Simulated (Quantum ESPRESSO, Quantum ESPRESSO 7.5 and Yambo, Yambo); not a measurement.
**CdBr2 (1T monolayer): one start, several treatments of the self-energy**

How much does the gap of CdBr2 (1T monolayer) depend on the approximation to the self-energy?

Calculated with Quantum ESPRESSO 7.5 and Yambo 5.3.0; PBE and many-body steps on it, plane waves.

**1. The structure**

The cell holds 3 atoms: 1 Cd and 2 Br. Its edges and angles: a = 4.066 Å, b = 4.066 Å, c = 15.000 Å, α = 90.0°, β = 90.0°, γ = 120.0°. Vacuum lies along c.

The structure was relaxed with PBE. The runs that relaxed it are not among those shown.

**2. Empty states on the mesh, 6×6×1 mesh, 443 bands**

This step: Quantum ESPRESSO 7.5; DFT, PBE, plane waves, norm-conserving pseudopotentials.

The sums over transitions need many empty states on a uniform mesh; this step solves for them.

Input file pw.in:

```
&control
  calculation = 'nscf'
  prefix = 'x'
  outdir = 'o'
  pseudo_dir = 'pseudo'
/
&system
  ibrav = 0
  nat = 3
  ntyp = 2
  ecutwfc = 94.0
  nbnd = 443
  force_symmorphic = .true.
/
&electrons
  conv_thr = 1e-9
  electron_maxstep = 80
  diago_full_acc = .true.
  diago_thr_init = 5e-6
/
ATOMIC_SPECIES
  Cd 112.41 Cd.upf
  Br 79.904 Br.upf
CELL_PARAMETERS angstrom
  4.0655817276 0.0000000001 0.0000000000
  -2.0327908639 3.5208970573 0.0000000000
  0.0000000000 0.0000000000 15.0000000000
ATOMIC_POSITIONS crystal
  Cd 0.0000000000 0.0000000000 0.5000000000
  Br 0.3333333333 0.6666666667 0.6043317841
  Br 0.6666666667 0.3333333333 0.3956682159
K_POINTS automatic
  6 6 1 0 0 0
```

Launch:

```console
$ OMP_NUM_THREADS=1 mpirun -n 8 pw.x -nk 4 -in pw.in > pw.out
```

The log of the run:

```text
Program PWSCF v.7.5 starts

     This program is part of the open-source Quantum ESPRESSO suite
     for quantum simulation of materials; please cite
         "P. Giannozzi et al., J. Phys.:Condens. Matter 21 395502 (2009);
         "P. Giannozzi et al., J. Phys.:Condens. Matter 29 465901 (2017);
         "P. Giannozzi et al., J. Chem. Phys. 152 154105 (2020);
     in publications or presentations arising from this work. More details at

     Atomic positions and unit cell read from directory:
     o/x.save/

     Message from routine setup:
[...]
k =-0.0000 0.3849 0.0000 ( 22290 PWs)   bands (ev):

[...]
22.2656  22.3219  22.3599  22.6886  23.5757  23.7218  24.0143  24.0971
     [... 44 further rows ...]
    88.9727  88.9867  89.0920  89.1461  89.2333  89.4799  89.5895  89.6125
    89.7614  89.8125  89.9990

          k = 0.0000-0.5774 0.0000 ( 22316 PWs)   bands (ev):

     [... further k-points ...]

     highest occupied, lowest unoccupied level (ev):    -2.0572    1.1738

     XML data file, pseudopotentials, collected wavefunctions

=------------------------------------------------------------------------------=
   JOB DONE.
=------------------------------------------------------------------------------=
```

It took 3.9 min on 8 MPI ranks of Arm Neoverse V2, shared host; peak memory 3.9 GiB.

Numbers from this step:

```
gap                                                           : 3.231 eV
k of the valence top                                          : 0, 0, 0
k of the conduction bottom                                    : 0, 0, 0
least direct gap                                              : 3.231 eV
k points computed                                             : 7
lowest point of the top converged band, above the valence top : 90.5669 eV
```

On this mesh the gap is 3.231 eV.

The density comes from a self-consistent run that is not shown.

**3. Conversion and set-up**

This step: Yambo 5.3.0; conversion and set-up on PBE, plane waves, norm-conserving pseudopotentials.

The states are converted to the many-body program's format and the q mesh is built.

Launch:

```console
$ (cd o/x.save; p2y > p2y.log; mv SAVE ../..); yambo > setup.log
```

The log of the run:

```text
 Yambo, version 5.3.0

 [02] CORE Variables Setup
 =========================

  [02.01] Unit cells
  ==================

  Cell kind             :  HCP
  Atoms in the cell     :  Cd  Br
  number of Cd atoms    :  1
  number of Br atoms    :  2

  List of atomic masses
  Mass of Cd    :  112.4100
  Mass of Br    :  79.90400

  List of atomic coordinates    : [cc]
  Cd1       :   0.00000   0.00000  14.17295  order 1
  Br1       : -0.51012E-09   4.4357       17.130      order 2
  Br2       :   3.84142   2.21784  11.21557  order 3

[...]
BZ  Q-points                                      :   36

 K/Q-points units:
 rlu = crystal or reduced units; cc = cartesian coordinates; iku = interal k-units

 Q [1]          [rlu]:  0.000000  0.000000  0.000000
 Q [2]          [rlu]: -0.83049E-17  0.16667       0.0000
 Q [3]          [rlu]: -0.16610E-16  0.33333       0.0000
 Q [4]          [rlu]:  0.24915E-16 -0.50000       0.0000
 Q [5]          [rlu]:  0.166667  0.166667  0.000000
 Q [6]          [rlu]:  0.166667  0.333333  0.000000
 Q [7]          [rlu]:  0.333333  0.333333  0.000000

  [03.01] X indexes
  =================

   [03.01.01] Sigma indexes
   ========================

 [06] Game Over & Game summary
```

**4. G0W0, Godby-Needs plasmon pole**

G0W0 replaces the xc potential by the self-energy, built once from these orbitals. Only a window of levels is corrected, while the sums run over the empty bands that the input names.

This step: G0W0 on PBE, plane waves, norm-conserving pseudopotentials.

Input file gw2.in:

```
HF_and_locXC
gw0
dyson
ppa
em1d
rim_cut
rim_w
RandQpts= 3000000
RandGvec= 100 RL
CUTGeo= "slab z"
RandGvecW= 9 RL
EXXRLvcs= 94 Ry
VXCRLvcs= 376 Ry
Chimod= "HARTREE"
% BndsRnXp
 1 | 220 |
%
NGsBlkXp= 10.5 Ry
% LongDrXp
 1 | 1 | 0 |
%
% GbndRnge
 1 | 220 |
%
DysSolver= "n"
ExtendOut
PPAPntXp= 27.21138 eV
% QPkrange
 1 | 1 | 26 | 29 |
%
```

Launch:

```console
$ OMP_NUM_THREADS=1 mpirun -n 8 yambo -F gw2.in -J gw2 -C gw2 > gw2.log
```

The log of the run:

```text
 Yambo, version 5.3.0

 [02] CORE Variables Setup
 =========================

  [... cell, symmetries and grids as in the set-up ...]

  [02.05] Energies & Occupations
  ==============================

  [X] === General ===
  [X] Electronic Temperature                        :  0.000000  0.000000 [eV K]
  [X] Bosonic    Temperature                        :  0.000000  0.000000 [eV K]
  [X] Finite Temperature mode                       : no
  [X] El. density                                   :  0.25149E+24 [cm-3]
  [X] Fermi Level                                   : -2.057161 [eV]

  [X] === Gaps and Widths ===
  [X] Conduction Band Min                           :  3.230915 [eV]
  [X] Valence Band Max                              :  0.000000 [eV]
  [X] Filled Bands                                  :  27
  [X] Empty Bands                                   :    28   443
  [X] Direct Gap                                    :  3.230915 [eV]
  [X] Direct Gap localized at k                     :  1
  [X] Indirect Gap                                  :  3.230915 [eV]
  [X] Indirect Gap between kpts                     :  1  1
  [X] Last valence band width                       :  0.327292 [eV]
  [X] 1st conduction band width                     :  1.127734 [eV]

 [03] Transferred momenta grid and indexing
 ==========================================

 IBZ Q-points                                      :   7
 BZ  Q-points                                      :   36

 K/Q-points units:
 rlu = crystal or reduced units; cc = cartesian coordinates; iku = interal k-units

 Q [1]          [rlu]:  0.000000  0.000000  0.000000
 Q [2]          [rlu]: -0.83049E-17  0.16667       0.0000
 Q [3]          [rlu]: -0.16610E-16  0.33333       0.0000
 Q [4]          [rlu]:  0.24915E-16 -0.50000       0.0000
 Q [5]          [rlu]:  0.166667  0.166667  0.000000
 Q [6]          [rlu]:  0.166667  0.333333  0.000000
 Q [7]          [rlu]:  0.333333  0.333333  0.000000

 [04] Coloumb potential Random Integration (RIM)
 ===============================================

 Performing RIM of v_slab

  [04.01] RIM initialization
  ==========================

  * Diagonal components only detected *

  8 x (sBL volume)        :  0.038042 [a.u.]
  sBZ random points       :  3000000
  Points outside the sBZ  :  24000829
  RL volume               :  0.171189 [a.u.]
  Integrated volume       :  0.171183 [a.u.]

  [04.02] RIM integrals
  =====================

  Gamma point sphere radius             :  0.036956 [a.u.]
  Points outside the sphere             :  2398884
  [Int_sBZ(q=0) 1/q^2]*(Vol_sBZ)^(-1/3) =:  7.452341
                                 should be <:  7.795600

  Summary of Coulomb integrals for non-metallic bands |Q|[au] RIM/Bare

  Q [1] 0.100000E-4 0.955968 * Q [2] 0.157390 0.981343
  Q [5] 0.272607 1.019708 * Q [3] 0.314779 1.020320
  Q [6] 0.416414 1.016669 * Q [4] 0.472169 1.014200
  Q [7] 0.545214 1.011113
  Non-periodic chartesian directions : none
  Optical renormalization            :  28.34589 [au]
  Polarizability dimension           : length

 [05] Coloumb potential CutOffslab
 =================================

 Cut directionsZ
 Slab Cutoff:Z
 Symmetry test passed : yes

 [WARNING] [Xp] User bands 1-220 break level degeneracy

 [06] Dipoles
 ============

  [06.01] Setup: observables and procedures
  =========================================

  [WARNING] [x,Vnl] slows the Dipoles computation. To neglect it rename the ns.kb_pp file

 [07] Dynamic Dielectric Matrix (PPA)
 ====================================

 [SLK-Inversion]  Pools        :  2
 [SLK-Inversion]  BLACS grid   :  2  2

 [WR./gw2//ndb.pp]---------------------------------------------------------------
  Brillouin Zone Q/K grids (IBZ/BZ)                :    7   36    7   36
  RL vectors                                       :  26181 [WF]
  Coulomb cutoff potential                         : slab z
  Electronic Temperature                           :  0.000000 [K]
  Bosonic    Temperature                           :  0.000000 [K]
[...]
wavefunctions                                    : Perdew, Burke & Ernzerhof(X)+Perdew, Burke & Ernzerhof(C)
  Global Gauge                                     : length
  X matrix size                                    :   785
  X band range                                     :    1  220
  X e/h energy range                               : -1.000000 -1.000000 [eV]
  X Time ordering                                  : R
  X Hxc Kernel                                     : HARTREE
  X Drude frequency                                :  0.000000  0.000000
  X poles                                          :  100.0000 [o/o]
  RL vectors in the sum                            :  26181
  [r,Vnl] included                                 : yes
  Field direction                                  :  0.707107E-5  0.707107E-5   0.00000
  BZ energy Double Grid                            : no
  BZ energy DbGd points                            : 0
  BZ Q point size factor                           : -1.000000
  X Optical Averaged directions                    : none

 [08] Local Exchange-Correlation + Non-Local Fock
 ================================================

 [VXC] Plane waves :  178489
 [EXS] Plane waves :  22353

 QP @ state[ 1 ] K range:  1  1
 QP @ state[ 1 ] b range:  26  29

 [xc] Functional : Perdew, Burke & Ernzerhof(X)+Perdew, Burke & Ernzerhof(C)
 [xc] LIBXC used to calculate xc functional
  PP Number of Atomic Species                      :  2
  NLCC RL compoments                               :  178489
  PP Number of Atomic Species                      :  2
  NLCC RL compoments                               :  178489

 [xc] E_xc :  -40.27677 [Ha]
      E_xc :  -80.55353 [Ry]

  Local XC kind (lXC) : Perdew, Burke & Ernzerhof(X)+Perdew, Burke & Ernzerhof(C)
  Non-Local XC kind (nlXC) : Hartree-Fock

  Corrections @ K [1] :  [eV]
 <26|nlXC|26> = -20.94928 -0.66833E-19 <26|lXC|26> = -15.98667 -0.18882E-15
 <27|nlXC|27> = -20.94929  0.38300E-17 <27|lXC|27> = -15.98667 -0.18882E-15
 <28|nlXC|28> = -8.917915  0.15599E-17 <28|lXC|28> = -12.06568 -0.18882E-15
 <29|nlXC|29> = -5.186286  0.82302E-18 <29|lXC|29> = -8.992294 -0.37763E-15

 [09] Dyson equation: Newton solver
 ==================================

  [09.01] RIM-W interpolation
  ===========================

  [WARNING] RIM-W works only for 2D semiconductors with slab cutoff
  Found compatible q grid: 2D
  q_min[ 1 ]:  0.16667      0.44643E-11   0.0000     [rlu]
   0.166667  0.083333  0.000000 [iku]
  q_min[ 2 ]:  0.83049E-17  0.16667       0.0000     [rlu]
  -0.47336E-11  0.16667       0.0000     [iku]
  G-vectors :   9
  G-vectors loaded:   61
  Number of interpolated frequencies:  2

  Evaluating coefficients q = 0
  Evaluating coefficients q = 0

  [09.02] RIM-W integrals
  =======================

  8 x (sBL volume)        :  0.038042 [a.u.]
  sBZ random points       :  3000000
  Points outside the sBZ  :  24000829
  RL volume               :  0.171189 [a.u.]
  Integrated volume       :  0.171183 [a.u.]

  [09.03] RIM integrals
  =====================

  Comparison between head Wc = W - v averages: < Wc > [au] RIM-W/RIM

   < -Wc [Q = 1] > 0.175211E-1 0.114574E-4 * < -Wc [Q = 2] > 0.004102 0.003969
   < -Wc [Q = 3] > 0.859133E-3 0.846597E-3 * < -Wc [Q = 4] > 0.307975E-3 0.305004E-3
   < -Wc [Q = 5] > 0.001219 0.001199 * < -Wc [Q = 6] > 0.430730E-3 0.426898E-3
   < -Wc [Q = 7] > 0.214682E-3 0.213704E-3

  Comparison between head Wc = W - v averages: < Wc > [au] RIM-W/RIM

   < -Wc [G = 1,G`=0] > 0.175211E-1 0.114574E-4 * < -Wc [G = 2,G`=0] >-0.001285 0.000000
   < -Wc [G = 3,G`=0] >-0.001285 0.000000 * < -Wc [G = 4,G`=0] >-0.638935E-5  0.00000
   < -Wc [G = 5,G`=0] >-0.638521E-5  0.00000 * < -Wc [G = 6,G`=0] > 0.999644E-4  0.00000
   < -Wc [G = 7,G`=0] > 0.999621E-4  0.00000 * < -Wc [G = 8,G`=0] >-0.167843E-4  0.00000
   < -Wc [G = 9,G`=0] >-0.167844E-4  0.00000

 [10] G0W0 (W PPA)
 =================

 [  GW  ] Bands range     :    1  220
 [GW/PPA] G damping       :  0.100000 [eV]

 QP @ state[ 1 ] K range:  1  1
 QP @ state[ 1 ] b range:  26  29

  Sc/G bands                                       :    1  220
  Sc/G damping                                     :  0.100000 ev
  Sc bands terminator                              : no
  Sx RL components                                 :  22353

  QP @ state[ 1 ] K range                          :  1  1
  QP @ state[ 1 ] b range                          :  26  29
  GF energies kind                                 : Perdew, Burke & Ernzerhof(X)+Perdew, Burke & Ernzerhof(C)
  GF WF`s kind                                     : Perdew, Burke & Ernzerhof(X)+Perdew, Burke & Ernzerhof(C)
  Xs energies kind                                 : Perdew, Burke & Ernzerhof(X)+Perdew, Burke & Ernzerhof(C)
  Xs WF`s kind                                     : Perdew, Burke & Ernzerhof(X)+Perdew, Burke & Ernzerhof(C)

 [14] Game Over & Game summary
```

This step gave:

```yaml
g0w0_gap_on_the_points_computed: 6.072 eV
starting_gap_on_the_mesh: 3.231 eV
k_of_the_valence_top: 0, 0, 0
k_of_the_conduction_bottom: 0, 0, 0
least_direct_g0w0_gap_on_the_computed_points: 6.072 eV
z_at_the_valence_top: 0.8070
z_at_the_conduction_bottom: 0.8422
```

The gap on the mesh goes from 3.23 eV to 6.07 eV, a correction of +2.84 eV.

[end of part 1 of 2]

[Paths, hosts, dates, memory and timing lines, banners, echoed tables and standing remarks are left out of the program output.]

[Logs are printed without paths, hosts, clocks, repeated set-up lines and the standing remarks that a program may print on its own settings, such as how far it seeks lower states.]

[Runs of the session that timed out or met a known fault of the program may be left out.]

[Hosts, paths, dates, database ids (printed as entryN), source tags and the programs' standing remarks are cut or masked in the printed files.]
